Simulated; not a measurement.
# H-type WSSe bilayer (3R stacking) in a perpendicular field, part 4 of 4

Wanted: the out-of-plane response of the H-type WSSe bilayer (3R stacking). A positive field points along +c.

Plane-wave DFT, PBE-D4, built-in PAW (set soft_1); PAW set soft_1 (the session's first sound run).

So far, equivalent conductor thickness p/(ε₀AE) (Å): step 9 (response, atoms held, PBE D4) 10.8; step 12 (LDA) 10.8; step 15 (PBE) 10.8; step 18 (r2SCAN) 10.6; step 22 (HSE06) 10.6.

## (23) The same run with other settings

This step: plane-wave DFT, PBE-D4, built-in PAW (set soft_1).

An input spoilt on purpose, to show how the run answers: it repeats the earlier run at 0.05 V/Å with efield.axis from 3 to 1, and scf.max_iter set to 100.

File input.yaml:

```yaml
crystal:
  lattice:
    - [3.2186729926, 0.0, 0.0]
    - [-1.6093364963, 2.787452578, 0.0]
    - [0.0, 0.0, 27.4790634181]
  atoms:
    - { symbol: Se, position: [0.3333333333, 0.6666666667, 0.3275220797] }
    - { symbol: W, position: [0.0, 0.0, 0.3900730178] }
    - { symbol: S, position: [0.3333333333, 0.6666666667, 0.4460990153] }
    - { symbol: Se, position: [0.6666666667, 0.3333333333, 0.553855162] }
    - { symbol: W, position: [0.3333333333, 0.6666666667, 0.6163449316] }
    - { symbol: S, position: [0.6666666667, 0.3333333333, 0.6724779203] }
kpoints:
  mp_grid: { grid: [18, 18, 1] }
  band_path:
    path: [[0, 0, 0], [0.5, 0, 0], [0.33333333, 0.33333333, 0], [0, 0, 0]]
    npoints: 16
hamiltonian:
  xc: pbe
  dispersion: d4
  pseudopotentials: { kind: paw, paw: { folder: soft_1 } }
scf:
  occupations: { method: fermi_dirac, width: 0.02585 }
  convergence: { dr2_threshold: 1.0e-10 }
  max_iter: 100
efield:
  axis: 1
  dipole_correction: true
  ramp_position: 0.97
  ramp_width: 0.06
  amplitude: 0.05
output:
  write_potential: true
  write_density: true
  volumetric_format: npy
```

The run is started by

```sh
$ dft run input.yaml --threads 4 --pin off --max-ram 6144MiB --backend cpu --events-out ev --progress --plain --runs-dir out
```

Numbers of over 12 decimals in the logs are rounded to 6 here.

The log of the run:

```text
Engine: dft, aarch64-unknown-linux-gnu
Pseudopotentials: kind: paw
Pseudopotential: Se, paw, valence charge 16, recommended cutoff 420 eV (normal), soft_1/Se.paw
Pseudopotential: W, paw, valence charge 14, recommended cutoff 420 eV (normal), soft_1/W.paw
Pseudopotential: S, paw, valence charge 6, recommended cutoff 420 eV (normal), soft_1/S.paw
Functional definition: PBE
  parameter kappa = 0.804
  parameter beta = 0.066725
  exchange = pbe_x(kappa = kappa, mu = beta*pi^2/3)
  correlation = pbe_c(beta = beta)
Crystal: 6 atoms, lattice volume = 246.539 Å³
Basis set: ecut = 420 eV, 4915 PW (Γ)
Bands: 44, of which v1, the nominal top of the filled ones, is band 36 counted from 1 (35 counted from 0)
Symmetry: 2 space group operations
k-points: 91 of 324 (time reversal used)
Non-local potential: Se, projectors of the file, l = 0: 2, l = 1: 2, l = 2: 3, l = 3: 1
Non-local potential: W, projectors of the file, l = 0: 3, l = 1: 2, l = 2: 2, l = 3: 1
Non-local potential: S, projectors of the file, l = 0: 2, l = 1: 2, l = 2: 1
PAW form: soft (Blöchl's): semilocal exchange-correlation on the pseudo side does not see the compensation charge
PAW one-centre angular grid: Se, 590 points (default); XC on 64 Gauss nodes
PAW one-centre angular grid: W, 590 points (default); XC on 64 Gauss nodes
PAW one-centre angular grid: S, 110 points (default); XC on 64 Gauss nodes
Initial density: superposition of atomic densities (neutral atoms: chi_scale 0, normalization atom, screened)
Initial wavefunctions: pseudopotential atomic-orbital guess
Functional: x = pbe(κ = 0.804, μ = 0.219515), c = pbe(β = 0.066725)
Error: efield: ion 1 (W) at fractional coordinate 0.0000 along the field axis lies inside the sawtooth ramp with 2 of the planes that the density is read on at each end, [0.8867, 0.1133] — the ramp must sit in vacuum (an ion there feels the fictitious reversed slope); set or move the ramp (efield.ramp_position / ramp_width) or move the geometry
```

It took 0.33 s on 4 threads of Arm Neoverse V2, shared host; peak memory 0.57 GiB.

The input was rejected at the start.

The program's message: “Error: efield: ion 1 (W) at fractional coordinate 0.0000 along the field axis lies inside the sawtooth ramp with 2 of the planes that the density is read on at each end, [0.8867, 0.1133] — the ramp mu …”

The fault put into the input: the field along an axis without vacuum.

## (24) The same run with other settings

An input spoilt on purpose, to show how the run answers: it repeats the earlier run at 0.05 V/Å with efield.amplitude from 0.05 to 1.5, and scf.max_iter set to 75.

input.yaml, as its differences from that of step 23:

```diff
@@ -24,5 +24,5 @@
   convergence: { dr2_threshold: 1.0e-10 }
-  max_iter: 100
+  max_iter: 75
 efield:
-  axis: 1
+  axis: 3
   dipole_correction: true
@@ -30,3 +30,3 @@
   ramp_width: 0.06
-  amplitude: 0.05
+  amplitude: 1.5
 output:
```

The log of the run:

```text
[...]
Crystal: 6 atoms, lattice volume = 246.539 Å³
Basis set: ecut = 420 eV, 4915 PW (Γ)
Bands: 44, of which v1, the nominal top of the filled ones, is band 36 counted from 1 (35 counted from 0)
Symmetry: 6 space group operations
[...]
k-points: 37 of 324 (time reversal used)
[...]
SCF iter   1: F=—  HF=-33522.534634 eV  |F-HF|=—  |Δ(HF+E_count)|=         —  Δρ=2.79e-2  dr2=6.33e0  ethr=3.10e-3  p=1.111 e·Å  D=8.16e-1 V/Å  ΔV_dip=-22.41 eV  dr2_dipole=2.42e0  V_vac-E_F(+/−)=15.19/5.18 eV  ⟨swp⟩=14.1  Hψ=9359  notcnv=0
[...]
SCF iter  27: F=-33521.179437 eV  HF=-33521.179437 eV  |F-HF|=1.24e-10  |Δ(HF+E_count)|=  2.33e-10  Δρ=6.94e-8  dr2=9.37e-11  ethr=1.00e-12  p=0.778 e·Å  D=5.71e-1 V/Å  ΔV_dip=-15.69 eV  dr2_dipole=5.83e-11  V_vac-E_F(+/−)=15.72/-0.68 eV  ⟨swp⟩=15.1  Hψ=7572  notcnv=0
WARN: efield: at this solve's end the planar-averaged density reaches 4.68e-4 e/Å³ inside the ramp window [0.9336, 0.1711] (bound 1e-5 e/Å³); the window's nearer edge stands 4.30 Å from this solve's nearest atom along the axis. Its free energy, forces, stress, dipole, levels and responses can be off, and this figure does not tell by how much. The cell may have no vacuum along `efield.axis`. A short vacuum, a low `basis.ecutwfc` or `basis.ecutrho_ratio` and negative occupations (`scf.occupations.method`) can put density there. See the manual's quickstart, § The vacuum guard
SCF 1 converged in 27 iterations: F = -33521.179437 eV  dr2 = 9.37e-11
[...]
SCF converged after 27 iterations
Free energy (F): -33521.179437 eV
[...]
Internal energy: -33521.177883 eV  (E = F + TS)
E sigma→0 (E₀):  -33521.178660 eV
Entropy (-TS):   -0.001554 eV (-0.259 meV/atom)
Fermi energy:    3.059869 eV
Dipole field:    D = 0.571064 V/Å  (p = 0.778054 e·Å, saw-weighted, corrected)
Work function:   not extracted (applied field tilts the vacuum); planar V_es + V_field profile in the machine report
[...]
Vacuum region:   at the solve's end the planar-averaged density reaches 4.68e-4 e/Å³ inside the ramp window [0.9336, 0.1711] (bound 1e-5 e/Å³)
[...]
--- Band table (eV; the first three rows and the last of 37) ---
  k-point 0: bands = [... 32 lower, 1.7526, 1.7526, 1.9215, 3.0521, 3.0676, 4.4265, 4.4265, 4.6084, ... 4 higher]
  k-point 1: bands = [... 32 lower, 1.5692, 1.6767, 2.0091, 3.0253, 3.0988, 4.3451, 4.4626, 4.4912, ... 4 higher]
  k-point 2: bands = [... 32 lower, 1.3037, 1.4876, 1.9662, 2.9012, 3.2165, 4.0333, 4.3785, 4.3821, ... 4 higher]
  k-point 36: bands = [... 32 lower, -0.1835, 0.6149, 1.4388, 2.9669, 3.2549, 4.4652, 4.8026, 5.1927, ... 4 higher]
```

Wall time 25 s (4 threads); peak memory 0.78 GiB; 99 s of CPU time.

| quantity | this run | earlier run | difference |
| --- | --- | --- | --- |
| dipole along the normal (e·Å) | 0.7781 | -0.03818 | 0.82 |

The applied field differs between the two, so the dipoles differ in any case.

In so strong a field the program warns of density in the ramp of the sawtooth; these numbers are not the system's.

## (25) What came out

* gap without field: 1.07 eV
* ionisation energy, upper face: 5.63 eV
* electron affinity, upper face: 4.56 eV
* step between the vacuum levels: 1.31 eV
* equivalent conductor thickness, atoms held: 10.8 Å
* equivalent conductor thickness, LDA: 10.8 Å
* equivalent conductor thickness, PBE: 10.8 Å
* equivalent conductor thickness, r2SCAN: 10.6 Å
* equivalent conductor thickness, HSE06: 10.6 Å

The induced dipole equals that of a perfect conductor 10.76 Å thick, while the outer atoms lie 9.48 Å apart; an out-of-plane ε follows only once a thickness t is chosen, by 1 − 1/ε = 10.76 Å / t. The two faces differ: the vacuum level above lies 1.31 eV higher than the one below. The gap goes from 1.07 eV to 0.87 eV at 0.3 V/Å. Across the functionals the thickness runs from 10.59 to 10.80 Å; those runs use a coarser k-mesh, so they are to be compared with each other. Semilocal functionals give gaps that are too small, and excitons are not included. Spin-orbit coupling is left out, which matters for the bands of elements this heavy.

[Logs are printed without paths, hosts, clocks, repeated set-up lines and the standing remarks that a program may print on its own settings, such as how far it seeks lower states.]

[Hosts, paths, dates, database ids (printed as entryN), source tags and the programs' standing remarks are cut or masked in the printed files.]

[Maps of the electrostatic potential energy from the program leave out the sawtooth potential of an applied field or a dipole correction, so their vacuum need not be flat; planar profiles and work functions include it.]
